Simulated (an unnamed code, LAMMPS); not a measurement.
# Forces in rapidly quenched Si24Mg76 (at. %) (110 atoms) up the ladder of functionals, part 2 of 2

What does exact exchange change in rapidly quenched Si24Mg76 (at. %) (110 atoms)?

unnamed code; Kohn-Sham DFT, PBE, PAW (set soft_2), plane waves.

The cell: 26 Si and 84 Mg. The quench rate of 5 K/ps is many orders above laboratory rates. The starting topology of bonds comes from the classical model. The Brillouin zone is sampled at Γ only, in a cell whose shortest periodic width is 14 Å.

So far. Step 4 (Functional r2SCAN (500 eV)): Forces differ from the reference by 35 meV/Å r.m.s., 12 % of their size; the pressure by -0.79 GPa. It took 87 s and 10 cycles; the reference's time can't be set against it, since the two runs asked for unlike analyses. Step 5 (Functional LDA): Forces differ from the reference by 38 meV/Å r.m.s., 13 % of their size; the pressure by -2.1 GPa.

## Step 6: Functional HSE06, support functions

HSE06 mixes in a quarter of exact exchange at short range, which counters self-interaction, at a higher cost. Besides, the basis becomes support functions.

This step: Kohn-Sham DFT, HSE06, PAW (set soft_2), localised support functions (medium) (unnamed code).

The input, input.yaml:

```yaml
crystal:
  lattice:
    - [13.63599, 0.0, 0.0]
    - [0.0, 13.63599, 0.0]
    - [0.0, 0.0, 13.63599]
  atoms:
    [... the 110 atom lines of step 3 ...]
kpoints:
  mp_grid: { grid: [1, 1, 1] }
hamiltonian:
  xc: hse06
scf:
  occupations: { method: fermi_dirac, width: 0.1 }
  eigensolver: { kind: { support_functions: { accuracy: medium } } }
  max_iter: 150
output:
  forces: true
  stress: true
  populations: true
  dos:
    method: { smearing: { sigma: 0.08 } }
    de: 0.1
    projected: { site_lists: { Mg: [Mg], Si: [Si] } }
```

The run is started by

```bash
$ dft run input.yaml --threads 8 --pin off --max-ram 15872MiB --backend cpu --events-out ev --progress --plain --runs-dir out
```

Numbers of over 12 decimals in the logs are rounded to 6 here.

The log of the run:

```text
Warning: scf.eigensolver.kind.support_functions: disabling space-group detection — the functions' gradient is summed over unrotated k-points, so no spatial operation reduces the k-mesh or symmetrises the density; time reversal is kept, so that k and −k are solved as one point where they differ and the mesh holds both, and exact exchange and, on two spinor components, a DFT+U term hold to it where the run has them: [...]
settings of this run that can trade accuracy for cost: scf.eigensolver.kind.support_functions [...]
[...]
Crystal: 110 atoms, lattice volume = 2535.479 Å³
Basis set: ecut = 420 eV, 49509 PW (Γ), exchange–correlation on 192×192×192 points (8 copies of the dense FFT grid, shifted against one another)
Bands: 567, of which v1, the nominal top of the filled ones, is band 472 counted from 1 (471 counted from 0)
Symmetry: 1 space group operations
k-points: 1
[...]
Eigensolver: Support functions (medium, 60×60×60 points, laid for a spacing of at most 0.246777 Å, radius 4.621345 Å, 2 species' potentials softened for the grid, 2 wholly corrected for its errors in the mean over positions, 2 with the egg-box correction, [...]
[...]
Frozen-core exchange: fock
SCF iter   1: F=—  HF=-178080.392935 eV  |F-HF|=—  |Δ(HF+E_count)|=         —  Δρ=3.12e-2  dr2=8.63e1  ethr=1.00e-1
[...]
SCF iter  11: F=—  HF=-178146.257564 eV  |F-HF|=—  |Δ(HF+E_count)|=   1.36e-3  Δρ=8.39e-6  dr2=3.64e-6  ethr=2.55e-9  κ⁻¹=3.2e-7(r=8)
SCF iter  12: F=-178146.258662 eV  HF=-178146.258662 eV  |F-HF|=6.13e-7  |Δ(HF+E_count)|=   1.10e-3  Δρ=3.63e-6  dr2=7.82e-7  ethr=3.85e-10
WARN: the long-range part of the exchange is summed on a coarse grid, whose error, but for compensation charges, is estimated at 0.033 meV an atom where the functions' level promises 2.145, 0.041 r.m.s. per atom where the level's tight bound on forces allows 0.063, [...]
Other occupations of the levels around the gap were neither tried nor checked: 29 levels are partially occupied, more than are checked
SCF 1 converged in 12 iterations: F = -178146.272084 eV  dr2 = 7.82e-7
[...]
output.dos: on the support functions the solved levels are converged up to 2.456 eV from the Fermi level, so that the curves end at 1.929 eV, below the run's highest bands: a larger scf.n_extra_bands or scf.max_iter (beside forces or a stress its default or more) can extend them
SCF converged after 12 iterations
Stability not checked: this state was not tested for a lower state beside it, because the mixer in use, unlike msr1, does not test its closes by its own steps (another_mixer; see scf.mixing.algorithm and scf.lower_state_search)
Free energy (F): -178146.272084 eV
Frozen-core exchange: fock
[...]
Internal energy: -178144.951676 eV  (E = F + TS)
E sigma→0 (E₀):  -178145.611880 eV
Entropy (-TS):   -1.320408 eV (-12.004 meV/atom)
Fermi energy:    5.578099 eV
[...]
Σ components = -178146.272084   (vs F -178146.272084, Δ=0.00e0)
Long-range exchange: its coarse grid errs by some 3.6e-3 eV a cell, by an estimate without the compensation charges of PAW files and what lies past its reach
--- Forces (eV/Å), atoms counted from 1 ---
  atom   1  Si     0.19925629    -0.26536655    -0.26493171
  atom   2  Si    -0.33628406    -0.35542632    -0.06924545
  atom   3  Si     0.89486189    -0.34562126    -0.21245523
  atom   4  Si     0.25408648    -0.02890032     0.17522705
[...]
atom 110  Mg    -0.19312142     0.26132436    -0.35013275
  max |Σ_I F_I| component: 8.61e-3 eV/Å
--- Stress (GPa, compression-positive) ---
       -2.167032       0.511555      -0.016366
        0.511555      -2.903152      -0.117573
       -0.016366      -0.117573      -2.344088
  P = ⅓ Tr σ = -2.4714 GPa (-24.714 kbar)
--- Band table (eV) ---
[...]
guard bands above this table: 37 of the run's 567 bands (output.publish_guard_bands: true publishes all)
--- Löwdin populations: 110 sites ---
  site symbol       q [e]
     0     Si      5.8865
     1     Si      5.4545
     2     Si      5.8006
[...]
109     Mg      9.1767
  spilling = 0.030111 (of n_electrons = 944.000000)
[...]
```

Elapsed: 8.1 min, on 8 threads of Arm Neoverse V1, shared host; peak memory 12 GiB.

The program notes that the band table was not solved further than the SCF left it and it switched symmetry off. Further notices: coarse exchange grid error.

Keys that differ from the reference: hamiltonian.xc = "hse06", support_functions.accuracy = "medium" and scf.max_iter = 150.

Forces differ from the reference by 36 meV/Å r.m.s., 12 % of their size; the pressure by -0.51 GPa. It took 8.1 min and 12 cycles; the reference's time can't be set against it, since the two runs asked for unlike analyses. The two runs also began from different starting densities, which bears on cycles and time.

## Step 7: Functional PBEsol

PBEsol restores the gradient expansion of exchange for slowly varying densities and usually gives shorter bonds in solids than PBE.

This step: Kohn-Sham DFT, PBEsol, PAW (set soft_2), plane waves (unnamed code).

input.yaml, the sections that differ from step 6:

```yaml
hamiltonian:
  xc: pbesol
scf:
  occupations: { method: fermi_dirac, width: 0.1 }
output:
  forces: true
  stress: true
  populations: true
  dos:
    method: { smearing: { sigma: 0.08 } }
    de: 0.1
    projected: { site_lists: { Mg: [Mg], Si: [Si] } }
  eigenvalues: true
# crystal, kpoints: as in step 6
```

The log of the run:

```text
[...]
Crystal: 110 atoms, lattice volume = 2535.479 Å³
Basis set: ecut = 420 eV, 49509 PW (Γ), exchange–correlation on 192×192×192 points (8 copies of the dense FFT grid, shifted against one another)
Bands: 582, of which v1, the nominal top of the filled ones, is band 472 counted from 1 (471 counted from 0)
Symmetry: 1 space group operations
[...]
k-points: 1
[...]
SCF iter   1: F=—  HF=-176754.987294 eV  |F-HF|=—  |Δ(HF+E_count)|=         —  Δρ=3.04e-3  dr2=1.30e0  ethr=1.77e-3  ⟨swp⟩=8.0  Hψ=2355  notcnv=0  defer=9
[...]
SCF iter   8: F=—  HF=-176754.813205 eV  |F-HF|=—  |Δ(HF+E_count)|=   1.94e-7  Δρ=1.31e-6  dr2=1.45e-7  ethr=1.06e-11  ⟨swp⟩=12.0  Hψ=2589  notcnv=0
SCF iter   9: F=-176754.813205 eV  HF=-176754.813205 eV  |F-HF|=5.94e-9  |Δ(HF+E_count)|=   2.51e-8  Δρ=3.57e-7  dr2=9.67e-9  ethr=1.06e-11  ⟨swp⟩=3.0  Hψ=1531  notcnv=0
SCF 1 converged in 9 iterations: F = -176754.813205 eV  dr2 = 9.67e-9
[...]
SCF converged after 9 iterations
Free energy (F): -176754.813205 eV
[...]
Internal energy: -176753.055568 eV  (E = F + TS)
E sigma→0 (E₀):  -176753.934386 eV
Entropy (-TS):   -1.757636 eV (-15.979 meV/atom)
Fermi energy:    5.502435 eV
[...]
Σ components = -176754.813205   (vs F -176754.813205, Δ=0.00e0)
--- Forces (eV/Å), atoms counted from 1 ---
  atom   1  Si     0.07932070    -0.20950438    -0.19915407
  atom   2  Si    -0.32865950    -0.24066580    -0.06829546
  atom   3  Si     0.75382366    -0.33304351    -0.19593466
  atom   4  Si     0.24588048    -0.00410198     0.10950394
[...]
atom 110  Mg    -0.21998895     0.25787290    -0.33314164
  max |Σ_I F_I| component: 3.15e-6 eV/Å
--- Stress (GPa, compression-positive) ---
       -2.536925       0.459099       0.011602
        0.459099      -3.240329      -0.133277
        0.011602      -0.133277      -2.676081
  P = ⅓ Tr σ = -2.8178 GPa (-28.178 kbar)
--- Band table (eV) ---
[...]
--- Löwdin populations: 110 sites ---
  site symbol       q [e]
     0     Si      5.8219
     1     Si      5.4299
     2     Si      5.7627
[...]
109     Mg      9.1942
  spilling = 0.029784 (of n_electrons = 944.000000)
```

The job ended after 39 s (8 threads; peak memory 3.7 GiB; 4.9 min of CPU time).

Forces differ from the reference by 13 meV/Å r.m.s., 4.3 % of their size; the pressure by -0.85 GPa.

## Step 8: The ladder side by side

Differences are against the plane-wave reference (Kohn-Sham DFT, PBE, PAW (set soft_2), plane waves), whose r.m.s. force component is 0.294 eV/Å. Times are for 8 threads of Arm Neoverse V1, shared host. The reference's time includes grids, which some other runs skip.

```csv
run,"Δ force, r.m.s. (meV/Å)",share of r.m.s. force (%),Δ pressure (GPa),cycles,time,host memory (GiB)
reference,-,-,-,9,42 s,3.7
functional r2SCAN (500 eV),35.0,11.9,-0.786,10,87 s,7.2
functional LDA,38.2,13.0,-2.06,9,39 s,3.5
"functional HSE06, support functions",35.8,12.2,-0.506,12,8.1 min,12
functional PBEsol,12.8,4.35,-0.852,9,39 s,3.7
```

## Step 9: What the reference run shows

The comparisons rest on this run, so its electronic structure is set out here.

Neighbours are counted within 3.73 Å (Mg-Mg), 3.35 Å (Mg-Si), cutoffs set anew for this text.

Length of the force by element and coordination:

```csv
element,coordination,atoms,mean length of the force (eV/Å),spread,least,most
Mg,all,84,0.450,0.203,0.148,1.05
Mg,8,2,0.713,0.291,0.421,1.00
Mg,9,17,0.415,0.187,0.220,0.943
Mg,10,22,0.551,0.226,0.177,1.05
Mg,11,25,0.422,0.166,0.174,0.862
Mg,12,18,0.370,0.141,0.148,0.627
Si,all,26,0.479,0.277,0.089,1.19
Si,7,2,0.646,0.238,0.408,0.884
Si,8,8,0.580,0.247,0.269,0.977
Si,9,13,0.463,0.271,0.199,1.19
Si,10,2,0.117,0.0283,0.089,0.146
Si,11,1,0.278,0,0.278,0.278
```

Density of states as counts of states in windows of 1 eV (from the Fermi level), total and the larger projections:

```csv
from (eV),to (eV),total,Mg s,Si p,Si s
-14,-10,0.0,0.0,0.0,0.0
-10,-9,1.9,0.8,0.0,1.0
-9,-8,16.3,5.5,0.5,10.1
-8,-7,28.5,6.1,1.0,21.0
-7,-6,5.4,0.7,0.5,4.2
-6,-5,8.2,5.4,2.2,0.5
-5,-4,33.4,16.2,13.7,2.9
-4,-3,44.5,18.2,22.0,2.4
-3,-2,36.2,13.2,18.0,1.5
-2,-1,49.9,11.9,28.1,2.1
-1,0,46.1,14.4,17.1,1.6
0,1,53.9,17.8,12.0,1.2
1,2,52.7,14.2,10.1,0.8
2,3,58.0,11.1,7.6,0.7
```

The curve was stored every 0.100 eV, coarse against its broadening of 0.08 eV, so these counts are rough.

The stored curve holds about 270 of the 944 electrons; the rest, give or take the few that broadening carries across the Fermi level, lie in deeper levels below its range.

The levels nearest the highest filled one (over half full), pooled over k-points and spins:

```csv
level less the highest filled one (eV),occupation
-0.164,1.77
-0.105,1.63
-0.0729,1.52
-0.0542,1.45
-0.0254,1.32
0,1.21
0.0675,0.872
0.126,0.6
0.159,0.471
0.174,0.421
0.207,0.32
0.211,0.309
```

Valence density in the bc plane at fractional x = 0.478, with atoms of Si and Mg within 0.2 Å of it. It is the smooth field of the valence electrons, not physical close to the nuclei.

Values in e/Å³, 13 rows by 16 columns, each cell a mean:
```
 0  0  0  0  0  0  9  1  0  0  0  0  0  0  0  0
 0  0  0  0  0  0  0  0  0  0  0  0  0  0  0  0
 0  0  0  1  7  0  0  4  5  0  0  0  0  0  0  0
 0  0  0  1  4  0  0  2  2  0  0  0  0  0  0  0
 0  0  0  0  0  0  0  0  0  0  0  0  0  0  0  0
 0  0  0  0  0  0  1  4  0  0  0  0  0  0  0  0
 9  0  0  0  0  0  1  3  0  0  0  0  0  0  0  2
 0  0  0  0  1  1  0  0  0  0  0  0  0  0  0  0
 0  0  0  0  4  4  0  0  0  0  0  1  3  0  0  0
 0  0  0  0  0  0  0  0  0  0  0  1  3  0  0  0
 0  0  0  0  0  0  0  0  0  0  0  0  0  0  0  0
 2  0  0  0  0  0  0  0  0  0  0  0  0  0  0  0
11  0  0  0  0  0  1  0  0  0  0  0  0  0  0  1
```
Columns run along b (13.6 Å), rows up along c (13.6 Å). Atoms in or near the plane, at fractional coordinates: Si at (0.23, 0.56), Si at (0.61, 0.44), Mg at (0.27, 0.77), Mg at (0.40, 0.97), Mg at (0.49, 0.77), Mg at (0.01, 0.49), Mg at (0.02, 0.05).

Electrostatic potential energy in the bc plane at fractional x = 0.478, with atoms of Si and Mg within 0.2 Å of it. With pseudopotentials it is smooth inside the atoms' cores, unlike the true potential.

Ten even steps from '0' (-50 eV) to '9' (9 eV), each cell a mean:
```
88999999999986100689999999999999999999
99999999999997434799999999999999999999
99999999999999888999999999999999999888
99999999988899999888899999999999998767
99999998732479998522589999999999999888
99999998500168998300279999999889999999
99999999854689998755789999999999999999
99999999999999999999999999999999878899
99999999889999999999999988899998756899
99999985225899987778999988899999878899
77899972002799861037999999999999999988
02689985335899862147888789999999999872
01689999889999988788862126999999999862
67899999998888999999850005899999999987
99999999984126899999985468999999999999
99999999973005899999999999875578999999
99999999987678999999999999840037999999
99999999999999999999999999863368999999
99999999999999877899999999998899999999
99999999999997412589999999999999999999
99999999999998523689988899999999999999
45789999999999888999876789999999999987
00379999999999989999887889999999999972
22589999999998545899999999999999999985
```
Columns run along b (13.6 Å; values clipped at the 3rd and 97th percentile), rows up along c (13.6 Å). Atoms in or near the plane, at fractional coordinates: Si at (0.23, 0.56), Si at (0.61, 0.44), Mg at (0.27, 0.77), Mg at (0.40, 0.97), Mg at (0.49, 0.77), Mg at (0.01, 0.49), Mg at (0.02, 0.05).

## Step 10: Local order

These statistics describe the geometry on which the runs were made.

Density 1.82 g/cm³, 23.05 Å³ an atom.

g(r), total and by pair (bins of 0.1 Å):

```csv
r (Å),total,Mg-Mg,Mg-Si,Si-Si
2.45,0.00,0.00,0.00,0.00
2.55,0.15,0.00,0.42,0.00
2.65,0.56,0.00,1.56,0.00
2.75,1.14,0.15,2.92,0.00
2.85,2.55,0.91,5.58,0.00
2.95,3.29,1.71,6.14,1.37
3.05,3.32,2.94,4.35,0.65
3.15,2.62,3.16,2.05,0.61
3.25,1.99,2.82,0.96,0.00
3.35,1.70,2.56,0.41,1.06
3.45,1.15,1.87,0.08,0.51
3.55,0.77,1.04,0.37,0.47
3.65,0.45,0.52,0.28,0.88
3.75,0.41,0.53,0.19,0.43
3.85,0.63,0.73,0.44,0.81
3.95,0.56,0.52,0.59,0.77
4.05,0.55,0.77,0.17,0.73
4.15,0.43,0.43,0.27,1.39
4.25,0.65,0.60,0.56,1.66
4.35,0.63,0.69,0.54,0.63
4.45,0.66,0.78,0.37,1.20
4.55,0.81,1.08,0.40,0.57
4.65,0.82,0.85,0.64,1.66
4.75,0.71,0.66,0.74,1.06
4.85,1.02,0.95,0.98,2.04
4.95,1.08,1.03,1.09,1.45
5.05,1.06,0.96,1.16,1.40
5.15,1.33,1.29,1.29,2.03
5.25,1.09,1.08,0.97,1.96
5.35,1.43,1.66,1.13,1.04
5.45,1.17,1.19,1.18,0.81
5.55,1.03,0.98,0.99,1.74
5.65,1.05,0.68,1.56,1.69
5.75,1.18,1.09,1.45,0.36
5.85,1.24,1.14,1.38,1.40
5.95,1.17,1.04,1.36,1.35
6.05,1.09,1.00,1.24,1.14
6.15,1.28,1.24,1.49,0.32
6.25,1.02,1.14,0.94,0.30
6.35,1.04,1.13,0.94,0.74
6.45,0.71,0.74,0.78,0.00
6.55,0.85,0.85,0.95,0.28
6.65,0.81,0.81,0.79,0.94
6.75,0.76,0.79,0.77,0.39
```

Bonds by pair of elements; cutoffs follow the first minimum of g(r), held within bounds set by covalent radii, and pairs that aren't listed don't count as bonded (cutoffs were set anew for this text, so counts can differ from the run's own analysis):

```csv
pair A-B,cutoff (Å),bonds,mean length (Å),spread (Å),shortest (Å),B about A,A about B
Mg-Mg,3.73,327,3.25,0.215,2.7,7.79,7.79
Mg-Si,3.35,226,2.95,0.159,2.58,2.69,8.69
```

How many atoms have how many bonded neighbours:

```csv
element,mean,7,8,9,10,11,12
Mg,10.5,0,2,17,22,25,18
Si,8.69,2,8,13,2,1,0
```

For some of the pairs, g(r) has its first main peak near 3.2 Å (Mg-Mg) and 2.9 Å (Mg-Si). By these cutoffs 30 % of Mg atoms have 11 and 50 % of Si atoms have 9 bonded neighbours.

A closer look about Mg43, which has 12 bonded neighbours where the commonest count for Mg is 11: 13 atoms, nearest first, numbered in the order of the input, with positions taken from that point.

```csv
atom,x,y,z,distance (Å),bonds,Fx,Fy,Fz (eV/Å)
Mg43,0.00,0.00,0.00,0.00,12,0.44,0.03,0.34
Si10,-0.72,-2.76,-0.41,2.88,9,0.16,-0.21,0.13
Si5,-1.46,1.99,-1.56,2.92,9,0.23,0.08,0.38
Mg99,-1.29,-1.03,-2.44,2.94,10,-0.31,-0.01,-0.57
Si2,-0.64,-1.86,2.45,3.14,8,-0.32,-0.27,-0.05
Mg85,-2.90,-1.12,0.78,3.20,9,0.29,0.04,0.06
Mg37,-1.61,2.50,1.36,3.27,10,-0.21,0.06,-0.29
Mg110,0.83,1.17,-2.95,3.28,10,-0.21,0.25,-0.33
Mg31,2.04,-1.16,2.32,3.30,10,-0.15,-0.12,-0.06
Mg55,3.05,0.09,-1.58,3.44,9,0.79,0.21,0.48
Mg32,-0.15,1.00,3.32,3.47,11,0.29,0.02,0.17
Mg27,2.27,-2.67,-0.60,3.55,12,0.02,-0.24,0.00
Mg45,0.81,3.55,-0.35,3.66,12,-0.30,0.11,-0.43
```

The column of bonds counts only the pairs Mg-Mg within 3.73 Å, Mg-Si within 3.35 Å; other neighbours, such as metal atoms beside each other in a compound, aren't counted, and periodic images can show an atom twice.

## Step 11: What came out

- free energy per atom: -1619.2198 eV/atom
- pressure: -1.965 GPa
- r.m.s. force component: 0.2936 eV/Å
- wall time of the 5 DFT runs: 12 min

What this shows: Changes of model move the forces as follows: functional PBEsol (4.3 %), functional r2SCAN (500 eV) (12 %), functional HSE06, support functions (12 %) and functional LDA (13 %).

21 levels are partly filled, by over 2 % (at Γ alone): no clear gap opens at this level. Levels of broken or missing bonds inside a gap of the host would look the same. By these cutoffs 30 % of Mg atoms have 11 and 50 % of Si atoms have 9 bonded neighbours.

Caveats: The force components of 0.29 eV/Å r.m.s. reflect the temperature of the frame as well as the gap between the generating potential and DFT. The pressure of -2.0 GPa is that of one thermal frame, in which the classical model's bond lengths enter as well as the volume, without the kinetic term.

[Logs are printed without paths, hosts, clocks, repeated set-up lines and the standing remarks that a program may print on its own settings, such as how far it seeks lower states.]

[Hosts, paths, dates, database ids (printed as entryN), source tags and the programs' standing remarks are cut or masked in the printed files.]
